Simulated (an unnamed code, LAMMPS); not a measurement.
# Which site? F in place of O in 69In2O3-31Ga2O3 (mol %) with crystalline order left by the classical run (80 atoms), part 2 of 2

At which site of 69In2O3-31Ga2O3 (mol %) with crystalline order left by the classical run (80 atoms) does F in place of O cost least, and what about the site decides it?

unnamed code; Kohn-Sham DFT, LDA, PAW (set soft_2), plane waves.

The cell: 22 In, 10 Ga and 48 O. The quench rate of 20 K/ps is many orders above laboratory rates. The starting topology of bonds comes from the classical model. Sampling is at Γ alone, for a cell whose shortest periodic width is 10 Å.

So far. Step 2 (Single point at the start): The r.m.s. force at the start is 0.45 eV/Å. Step 3 (Relaxation): The relaxation converged after 14 steps, 4.82 eV below its start, with a largest force component of 0.041 eV/Å.

## Step 4: Single point at the relaxed geometry

One more single point at the end of the walk gives the fuller output and checks the residual forces.

input.yaml

```yaml
crystal:
  lattice:
    - [10.10958, 0.0, 0.0]
    - [0.0, 10.10958, 0.0]
    - [0.0, 0.0, 10.10958]
  atoms:
    - { symbol: In, position: [0.79976, 0.19269, 0.04919] }
    - { symbol: In, position: [0.55509, 0.47098, 0.54717] }
    - { symbol: In, position: [0.77289, 0.7088, 0.06344] }
    - { symbol: In, position: [0.60576, 0.38456, 0.20409] }
    - { symbol: In, position: [0.62323, 0.90976, 0.56224] }
    - { symbol: In, position: [0.28236, 0.95531, 0.39766] }
    [... 68 atom lines left out ...]
    - { symbol: O, position: [0.90338, 0.03593, 0.71264] }
    - { symbol: O, position: [0.41251, 0.55175, 0.38765] }
    - { symbol: O, position: [0.61128, 0.83425, 0.36793] }
    - { symbol: O, position: [0.15622, 0.463, 0.54408] }
    - { symbol: O, position: [0.61582, 0.83027, 0.75457] }
    - { symbol: O, position: [0.15486, 0.53346, 0.23068] }
kpoints:
  mp_grid: { grid: [1, 1, 1] }
hamiltonian:
  xc: lda
scf:
  occupations: { method: fermi_dirac, width: 0.025 }
output:
  forces: true
  stress: true
  populations: true
  dos:
    method: { smearing: { sigma: 0.08 } }
    de: 0.1
    projected: { site_lists: { Ga: [Ga], In: [In], O: [O] } }
  eigenvalues: true
  write_density: true
  write_potential: true
  volumetric_format: npy
  elf: true
```

Started as:

```bash
dft run input.yaml --threads 4 --pin off --max-ram 8192MiB --backend cpu --events-out ev --progress --plain --runs-dir out
```

Numbers of over 12 decimals in the logs are rounded to 6 here.

The log of the run:

```text
[...]
Crystal: 80 atoms, lattice volume = 1033.236 Å³
Basis set: ecut = 420 eV, 20197 PW (Γ)
Bands: 432, of which v1, the nominal top of the filled ones, is band 352 counted from 1 (351 counted from 0)
Symmetry: 1 space group operations
[...]
k-points: 1
[...]
SCF iter   1: F=—  HF=-183786.787660 eV  |F-HF|=—  |Δ(HF+E_count)|=         —  Δρ=1.84e-2  dr2=2.99e0  ethr=1.77e-3  ⟨swp⟩=6.0  Hψ=1608  notcnv=0
[...]
SCF iter  12: F=-183785.914402 eV  HF=-183785.914402 eV  |F-HF|=1.28e-9  |Δ(HF+E_count)|=   2.04e-8  Δρ=6.10e-7  dr2=6.67e-9  ethr=1.42e-11  ⟨swp⟩=7.0  Hψ=2532  notcnv=0
SCF 1 converged in 12 iterations: F = -183785.914402 eV  dr2 = 6.67e-9
[...]
SCF converged after 12 iterations
Free energy (F): -183785.914402 eV
[...]
Internal energy: -183785.914402 eV  (E = F + TS)
E sigma→0 (E₀):  -183785.914402 eV
Fermi energy:    7.976331 eV
[...]
--- Forces (eV/Å), atoms counted from 1 ---
  atom   1  In     0.00351712    -0.00010514    -0.00701205
  atom   2  In    -0.01025829    -0.00460264     0.02462210
  atom   3  In    -0.01176269    -0.00595251    -0.02648415
  atom   4  In    -0.00326329    -0.01749220    -0.01326033
  atom   5  In    -0.00670896     0.00406173     0.00637650
  atom   6  In     0.01905904     0.00346308    -0.00215065
  atom   7  In     0.00334644     0.01954626    -0.00933645
  atom   8  In    -0.00993286     0.00541674    -0.00136782
  atom   9  In    -0.00287523     0.00398979     0.01391255
  atom  10  In    -0.01340306     0.00049421    -0.00117149
  atom  11  In     0.00930156    -0.00452566     0.00204307
  atom  12  In    -0.00311365    -0.00751480    -0.00760017
  atom  13  In    -0.02297497     0.00176552     0.03018724
  atom  14  In    -0.00344406     0.01133849    -0.00408239
[...]
atom  79  O     -0.00498756     0.00337499    -0.00453549
  atom  80  O      0.00532398     0.02609928    -0.00399375
  max |Σ_I F_I| component: 5.24e-5 eV/Å
--- Stress (GPa, compression-positive) ---
       -6.143643      -0.162035       0.078741
       -0.162035      -2.985499      -0.542342
        0.078741      -0.542342      -6.149256
  P = ⅓ Tr σ = -5.0928 GPa (-50.928 kbar)
--- Band table (eV) ---
[...]
--- Löwdin populations: 80 sites ---
  site symbol       q [e]
     0     In     11.8532
     1     In     11.8520
     2     In     11.8511
[...]
79      O      6.5981
  spilling = 0.003253 (of n_electrons = 704.000000)
```

Elapsed: 22 s, on 4 threads of Intel Xeon Platinum 8259CL at 2.50GHz (Skylake/Cascade Lake), shared host; peak memory 1.6 GiB.

Read from the output:

* free energy: -183785.9144 eV
* free energy per atom: -2297.3239 eV/atom
* SCF cycles: 12
* pressure: -5.093 GPa
* r.m.s. force component: 0.01101 eV/Å
* longest force: 0.05711 eV/Å
* Fermi energy: 7.976 eV
* gap (highest filled to lowest empty level): 1.018 eV
* spilling of the projection: 0.003253

Löwdin charges by element and coordination (they lack the spilled electrons, 0.029 e an atom on average):

```csv
element,coordination,atoms,mean charge (e),spread,least,most
Ga,all,10,0.961,0.0198,0.928,0.990
Ga,4,5,0.975,0.0102,0.959,0.990
Ga,5,5,0.947,0.0174,0.928,0.97
In,all,22,1.15,0.0164,1.11,1.17
In,5,6,1.16,0.0136,1.14,1.17
In,6,16,1.14,0.0161,1.11,1.17
O,all,48,-0.679,0.0293,-0.737,-0.598
O,3,21,-0.690,0.0323,-0.737,-0.623
O,4,27,-0.670,0.0232,-0.704,-0.598
```

States in the cell by windows of 1 eV, zero at the Fermi level; the larger projections on atomic orbitals stand beside the total:

```csv
from (eV),to (eV),total,O p,In p,In s
-10,-8,0.0,0.0,0.0,0.0
-8,-7,1.6,0.9,0.0,0.1
-7,-6,17.0,10.1,0.5,2.0
-6,-5,30.4,19.0,1.1,6.2
-5,-4,36.0,25.0,3.1,2.8
-4,-3,41.0,31.7,4.5,0.8
-3,-2,57.8,49.2,4.3,0.5
-2,-1,67.2,62.0,1.7,0.2
-1,0,36.9,35.0,0.3,0.1
0,1,2.0,0.2,0.0,0.9
1,3,0.0,0.0,0.0,0.0
3,4,12.0,3.7,1.9,2.9
4,5,25.4,7.1,3.4,7.8
```

The curve was stored every 0.100 eV, coarse against its broadening of 0.08 eV, so these counts are rough.

Between -19 and -10 eV lie 416 more states.

The levels nearest the highest filled one (over half full), pooled over k-points and spins:

```csv
level less the highest filled one (eV),occupation
-0.173,2
-0.156,2
-0.128,2
-0.0644,2
-0.0443,2
0,2
1.02,0
3.68,0
3.70,0
3.81,0
3.90,0
4.08,0
```

Electrostatic potential energy in the ab plane at fractional z = 0.550, with atoms of In and Ga and O within 0.2 Å of it. With pseudopotentials it is smooth inside the atoms' cores, unlike the true potential.

Values in eV, 13 rows by 16 columns, each cell a mean:
```
-33 -11  10  11  10   4 -30 -18   0 -26 -29  -6  11  12  -2 -31
-20   0  11  12  12  12   7   9   0 -28 -31  -7  -2 -14   1 -16
  9  12  14  14  13  14  14  13  10   3   1   8 -11 -27   3  10
 13  14  14  14  14  14  14  14  13  12  12  12  11  10  12  13
 12  13  14  14  14  14  14  14  12  12  11  -6   0  11  10  10
  0  12  12  13  13  14  14   9  -4  -4   2 -29 -18   6 -12 -17
-14   0 -26  -8  11  12  11  -4 -31 -32  -7   7  10   0 -30 -34
  1   4 -16  -1  12  12   6   0 -21 -22   0  12  12   7  -9 -14
  6  -3  -5   6  12   5 -29 -13   8   8  11  13  12  11 -10 -12
  0 -13 -13  -4  11  11  -7  -4   6  11  13  12  11   9 -20 -23
  8  -5  -7   5  12  10  -6 -13 -11   4  -6   4  10  10  11  11
 11   7 -23 -17  11  10  -3 -12  -9  -4 -32 -13  12  12  12  12
 -9   3 -13  -8  11  10  -5  -1   7   4  -2   8  13  13   8  -7
```
Columns run along a (10.1 Å; values clipped at the 3rd and 97th percentile), rows up along b (10.1 Å). Atoms in or near the plane, at fractional coordinates: In at (0.56, 0.47), In at (0.62, 0.91), In at (0.00, 0.94), In at (0.94, 0.49), Ga at (0.12, 0.26), Ga at (0.47, 0.15), O at (0.66, 0.12), O at (0.82, 0.82), O at (0.41, 0.32), O at (0.41, 0.96), O at (0.17, 0.08), O at (0.93, 0.29), O at (0.73, 0.58), O at (0.16, 0.46).

Valence density in the ab plane at fractional z = 0.550, with atoms of In and Ga and O within 0.2 Å of it. It is the smooth field of the valence electrons, not physical close to the nuclei.

Values in e/Å³, 13 rows by 16 columns, each cell a mean:
```
 8  1  0  0  0  1  5  3  1  4  5  1  0  0  1  6
 2  0  0  0  0  0  1  0  0  4  6  1  1  3  1  2
 0  0  0  0  0  0  0  0  0  0  0  0  2  4  1  0
 0  0  0  0  0  0  0  0  0  0  0  0  0  0  0  0
 0  0  0  0  0  0  0  0  0  0  0  2  1  0  0  0
 0  0  0  0  0  0  0  0  1  1  1  5  3  0  1  2
 1  1  5  2  0  0  0  1  6  7  1  1  0  0  5  8
 0  1  3  1  0  0  1  1  3  3  0  0  0  0  1  2
 0  1  1  0  0  1  5  2  0  0  0  0  0  0  2  2
 1 10 16  1  0  0  2  1  0  0  0  0  0  0  3  4
 0  1  2  0  0  0  1 16  4  1  2  1  0  0  0  0
 0  1  4  3  0  0  1  8  2  1  5  2  0  0  0  0
 1  1  3  2  0  0  2  1  0  0  1  0  0  0  0  1
```
Columns run along a (10.1 Å), rows up along b (10.1 Å). Atoms in or near the plane, at fractional coordinates: In at (0.56, 0.47), In at (0.62, 0.91), In at (0.00, 0.94), In at (0.94, 0.49), Ga at (0.12, 0.26), Ga at (0.47, 0.15), O at (0.66, 0.12), O at (0.82, 0.82), O at (0.41, 0.32), O at (0.41, 0.96), O at (0.17, 0.08), O at (0.93, 0.29), O at (0.73, 0.58), O at (0.16, 0.46).

Between filled and empty levels lie 1.02 eV (at Γ alone); a local or semilocal functional tends to put such gaps too low. In a disordered cell it changes from sample to sample, and tail or defect levels can set it. Mean Löwdin charges: Ga +0.96, In +1.15, O -0.68 e (they miss 0.33 % of the electrons, so they add up to more than the cell's charge). The largest share in the top eV of filled states is O p (95 % of the projected weight), and in the lowest eV of empty states In s (46 % of the projected weight).

## Step 5: F on a site of O, site O65

The site has 3 bonded neighbours (Ga3) at 1.90 Å on average, by cutoffs that count no bonds between two metal atoms or like ions. The change is made in the relaxed cell and the atoms are relaxed again.

input.yaml

```yaml
crystal:
  lattice:
    - [10.10958, 0.0, 0.0]
    - [0.0, 10.10958, 0.0]
    - [0.0, 0.0, 10.10958]
  atoms:
    [... atom lines 1 to 61 left out ...]
    - { symbol: O, position: [0.95411, 0.5946, 0.38568] }
    - { symbol: O, position: [0.67823, 0.15654, 0.21568] }
    - { symbol: O, position: [0.36974, 0.86065, 0.87879] }
    - { symbol: F, position: [0.19599, 0.2921, 0.36522] }
    - { symbol: O, position: [0.12133, 0.77881, 0.08343] }
    - { symbol: O, position: [0.66962, 0.59582, 0.22081] }
    - { symbol: O, position: [0.1979, 0.56492, 0.88307] }
    [... atom lines 69 to 80 left out ...]
kpoints:
  mp_grid: { grid: [1, 1, 1] }
hamiltonian:
  xc: lda
scf:
  occupations: { method: fermi_dirac, width: 0.025 }
output:
  forces: true
  eigenvalues: true
relax:
  f_tol: 0.05
  max_steps: 90
```

The log of the run:

```text
[...]
Crystal: 80 atoms, lattice volume = 1033.236 Å³
Basis set: ecut = 420 eV, 20197 PW (Γ)
Bands: 433, of which v1, the nominal top of the filled ones, is band 353 counted from 1 (352 counted from 0)
Symmetry: 1 space group operations
[...]
k-points: 1
[...]
SCF iter   1: F=—  HF=-184025.541610 eV  |F-HF|=—  |Δ(HF+E_count)|=         —  Δρ=1.94e-2  dr2=3.33e0  ethr=1.77e-3  ⟨swp⟩=6.0  Hψ=1614  notcnv=0
[...]
SCF iter   8: F=—  HF=-184024.575101 eV  |F-HF|=—  |Δ(HF+E_count)|=   8.63e-5  Δρ=8.03e-5  dr2=1.03e-4  ethr=6.48e-8  ⟨swp⟩=2.0  Hψ=666  notcnv=0  defer=74
SCF iter   9: F=-184024.575055 eV  HF=-184024.575084 eV  |F-HF|=2.87e-5  |Δ(HF+E_count)|=   1.68e-5  Δρ=4.54e-5  dr2=3.20e-5  ethr=8.87e-9  ⟨swp⟩=9.0  Hψ=2197  notcnv=0
SCF 1 converged in 9 iterations: F = -184024.575055 eV  dr2 = 3.20e-5
[...]
relax step   1: F+E_penalty+E_count = -184024.57505493 eV  Δ(F+E_penalty+E_count) = +0.000e0 eV  max|allowed force component| = 3.084e0 eV/Å  Δτ_max = 0.0000 Å  (9 SCF iters, dr2 threshold 6.25e-5 eV, accepted)
[...]
relax step   2: F+E_penalty+E_count = -184025.37357275 eV  Δ(F+E_penalty+E_count) = -7.985e-1 eV  max|allowed force component| = 1.343e0 eV/Å  Δτ_max = 0.1098 Å  (7 SCF iters, dr2 threshold 1.00e-4 eV, accepted)
[...]
relax step   3: F+E_penalty+E_count = -184025.71913185 eV  Δ(F+E_penalty+E_count) = -3.456e-1 eV  max|allowed force component| = 6.508e-1 eV/Å  Δτ_max = 0.1544 Å  (8 SCF iters, dr2 threshold 1.00e-4 eV, accepted)
relax step   4: F+E_penalty+E_count = -184026.00213049 eV  Δ(F+E_penalty+E_count) = -2.830e-1 eV  max|allowed force component| = 5.294e-1 eV/Å  Δτ_max = 0.2000 Å  (8 SCF iters, dr2 threshold 8.04e-5 eV, accepted)
relax step   5: F+E_penalty+E_count = -184026.04722765 eV  Δ(F+E_penalty+E_count) = -4.510e-2 eV  max|allowed force component| = 6.887e-1 eV/Å  Δτ_max = 0.1297 Å  (7 SCF iters, dr2 threshold 6.58e-5 eV, accepted)
relax step   6: F+E_penalty+E_count = -184026.12690843 eV  Δ(F+E_penalty+E_count) = -7.968e-2 eV  max|allowed force component| = 1.396e-1 eV/Å  Δτ_max = 0.1267 Å  (7 SCF iters, dr2 threshold 1.00e-4 eV, accepted)
relax step   7: F+E_penalty+E_count = -184026.10963520 eV  Δ(F+E_penalty+E_count) = +1.727e-2 eV  max|allowed force component| = 2.454e-1 eV/Å  Δτ_max = 0.0790 Å  (11 SCF iters, rejected (line search))
[...]
relax step   8: F+E_penalty+E_count = -184026.14277381 eV  Δ(F+E_penalty+E_count) = -1.587e-2 eV  max|allowed force component| = 3.046e-2 eV/Å  Δτ_max = 0.0395 Å  (11 SCF iters, accepted)
SCF converged after 11 iterations
Free energy (F): -184026.142774 eV
[...]
Internal energy: -184026.108116 eV  (E = F + TS)
E sigma→0 (E₀):  -184026.125445 eV
Entropy (-TS):   -0.034657 eV (-0.433 meV/atom)
Fermi energy:    8.434649 eV
[...]
Σ components = -184026.142774   (vs F -184026.142774, Δ=0.00e0)
--- Forces (eV/Å), atoms counted from 1 ---
  atom   1  In    -0.01931035    -0.01120179    -0.01516550
  atom   2  In    -0.00954120     0.00129650    -0.00792838
  atom   3  In    -0.00717667     0.00343184     0.00065267
  atom   4  In     0.00778125     0.00127291     0.00241897
[...]
atom  80  O     -0.00281409    -0.00986156     0.00235270
  max |Σ_I F_I| component: 9.47e-5 eV/Å
--- Band table (eV) ---
[...]
--- Relaxed structure (8 steps of the walk, 7 accepted, 0 SCFs on fresh bases) ---
  F+E_penalty+E_count = -184026.14277381 eV   max|allowed force component| = 3.046e-2 eV/Å
  atoms:
    - { symbol: In, position: [0.798759, 0.192384, 0.052368] }
    - { symbol: In, position: [0.558740, 0.469881, 0.551761] }
    - { symbol: In, position: [0.769982, 0.716010, 0.063003] }
    - { symbol: In, position: [0.607067, 0.389961, 0.205696] }
[...]
- { symbol: O, position: [0.156169, 0.526822, 0.231903] }
```

The job ended after 1.9 min (4 threads; peak memory 1.6 GiB).

The relaxation converged after 8 steps, 1.57 eV below its start, with a largest force component of 0.030 eV/Å.

Local excerpt of 13 atoms (numbers count through the whole input) about the F atom, after relaxation; x, y, z are measured from there.

```csv
atom,x,y,z,distance (Å),bonds
F65,0.00,0.00,0.00,0.00,1
Ga30,0.64,1.73,0.37,1.88,4
Ga32,1.33,-0.98,-1.37,2.15,4
Ga27,-0.95,-0.27,2.29,2.50,4
O78,-0.45,1.58,1.95,2.55,4
O70,1.97,0.76,-1.48,2.58,3
O74,-0.07,-2.30,-1.31,2.65,4
O80,-0.47,2.50,-1.07,2.76,4
O42,2.27,-1.67,0.17,2.83,4
O57,-0.34,-1.97,2.07,2.88,4
Ga23,-1.87,1.39,-1.86,2.98,4
O49,-0.60,0.47,-2.89,2.99,3
O43,2.06,0.46,2.28,3.11,3
```

The column of bonds counts only the pairs O-In within 2.73 Å, O-Ga within 2.38 Å, Ga-F within 2.09 Å; other neighbours, such as metal atoms beside each other in a compound, aren't counted, and periodic images can show an atom twice.

The largest move is 0.55 Å, by Ga32.

## Step 6: F on a site of O, site O67

The site has 4 bonded neighbours (In4) at 2.19 Å on average. 

Input and log are left out; they have the form of those shown for this kind of step.

Elapsed: 83 s, on 4 threads of Intel Xeon Platinum 8259CL at 2.50GHz (Skylake/Cascade Lake), shared host; peak memory 1.6 GiB.

The relaxation converged after 6 steps, 0.792 eV below its start, with a largest force component of 0.043 eV/Å.

## Step 7: F on a site of O, site O46

The site has 4 bonded neighbours (In2Ga2) at 2.15 Å on average. 

Input and log are left out; they have the form of those shown for this kind of step.

Run time: 2.5 min. Hardware: 4 threads of Intel Xeon Platinum 8259CL at 2.50GHz (Skylake/Cascade Lake), shared host; peak memory 1.6 GiB.

The relaxation converged after 12 steps, 1.32 eV below its start, with a largest force component of 0.029 eV/Å.

## Step 8: F on a site of O, site O59

The site has 3 bonded neighbours (In3) at 2.08 Å on average. 

Input and log are left out; they have the form of those shown for this kind of step.

It took 81 s on 4 threads of Intel Xeon Platinum 8259CL at 2.50GHz (Skylake/Cascade Lake), shared host; peak memory 1.6 GiB; 5 min of CPU time.

The relaxation converged after 6 steps, 0.692 eV below its start, with a largest force component of 0.033 eV/Å.

The surroundings of the F atom, after relaxation, nearest first, numbered as they follow in the input and with coordinates relative to it.

```csv
atom,x,y,z,distance (Å),bonds
F59,0.00,0.00,0.00,0.00,3
In4,-0.55,0.22,-2.07,2.16,5
In12,1.50,-1.61,-0.19,2.21,6
In2,-1.09,1.17,1.63,2.29,6
O63,0.17,-1.99,-1.82,2.71,4
O69,0.71,2.16,1.56,2.76,4
O36,0.03,-2.46,1.46,2.86,4
O67,0.13,2.26,-1.78,2.88,4
O43,-2.48,-0.38,1.71,3.03,3
O54,2.36,-0.56,-1.88,3.07,3
```

The column of bonds counts only the pairs O-In within 2.77 Å, O-Ga within 2.43 Å, In-F within 2.65 Å; other neighbours, such as metal atoms beside each other in a compound, aren't counted, and periodic images can show an atom twice.

The largest move is 0.17 Å, by In2.

## Step 9: F on a site of O, site O74

The site has 4 bonded neighbours (In3Ga) at 2.14 Å on average. 

Input and log are left out; they have the form of those shown for this kind of step.

Elapsed: 2.8 min, on 4 threads of Intel Xeon Platinum 8259CL at 2.50GHz (Skylake/Cascade Lake), shared host; peak memory 1.6 GiB.

The relaxation converged after 13 steps, 1.09 eV below its start, with a largest force component of 0.025 eV/Å.

## Step 10: F on a site of O, site O49

The site has 3 bonded neighbours (InGa2) at 1.96 Å on average. 

Input and log are left out; they have the form of those shown for this kind of step.

Run time: 2.2 min. Hardware: 4 threads of Intel Xeon Platinum 8259CL at 2.50GHz (Skylake/Cascade Lake), shared host; peak memory 1.6 GiB.

The relaxation converged after 11 steps, 1.37 eV below its start, with a largest force component of 0.029 eV/Å.

## Step 11: The sites compared

All these cells hold the same atoms, so their energies can be compared with no chemical potential.

```csv
site,neighbours,mean distance (Å),atoms within 6 Å,energy over the best site (eV),before relaxation (eV),gain on relaxing (eV)
O46,In2Ga2,2.15,75,0.00,0.19,1.32
O59,In3,2.08,76,0.44,0.00,0.69
O65,Ga3,1.90,69,0.48,0.92,1.57
O74,In3Ga,2.14,72,0.76,0.72,1.09
O49,InGa2,1.96,76,0.84,1.08,1.37
O67,In4,2.19,73,0.89,0.55,0.79
```

Neighbours are those of the relaxed host within 2.77 Å (O-In), 2.43 Å (O-Ga); other pairs aren't counted.

## Step 12: Findings

The cheapest site is O46 (4 neighbours, In2Ga2); the dearest, O67 (4 neighbours, In4), costs 0.89 eV more. By coordination the energies over the best site are 0.44 to 0.84 eV with 3 neighbours and 0.00 to 0.89 eV with 4 neighbours. Relaxation changes the order: the best site before relaxing was O59.

Caveats: Defects are neutral and interact with their images. In a disordered cell the relaxation can also rearrange atoms far from the site. Only 6 of the 48 O sites were tried; unless symmetry makes the others alike to these, a cheaper one may exist. The change leaves an odd electron count, and these runs have no spin polarisation. The stress is far from hydrostatic: its diagonal is -6.1, -3.0, -6.1 GPa, compression counted positive. The pressure of -5.1 GPa shows the cell to be stretched for this functional.

The DFT runs together took 15 min of wall time.

[Logs are printed without paths, hosts, clocks, repeated set-up lines and the standing remarks that a program may print on its own settings, such as how far it seeks lower states.]

[Hosts, paths, dates, database ids (printed as entryN), source tags and the programs' standing remarks are cut or masked in the printed files.]
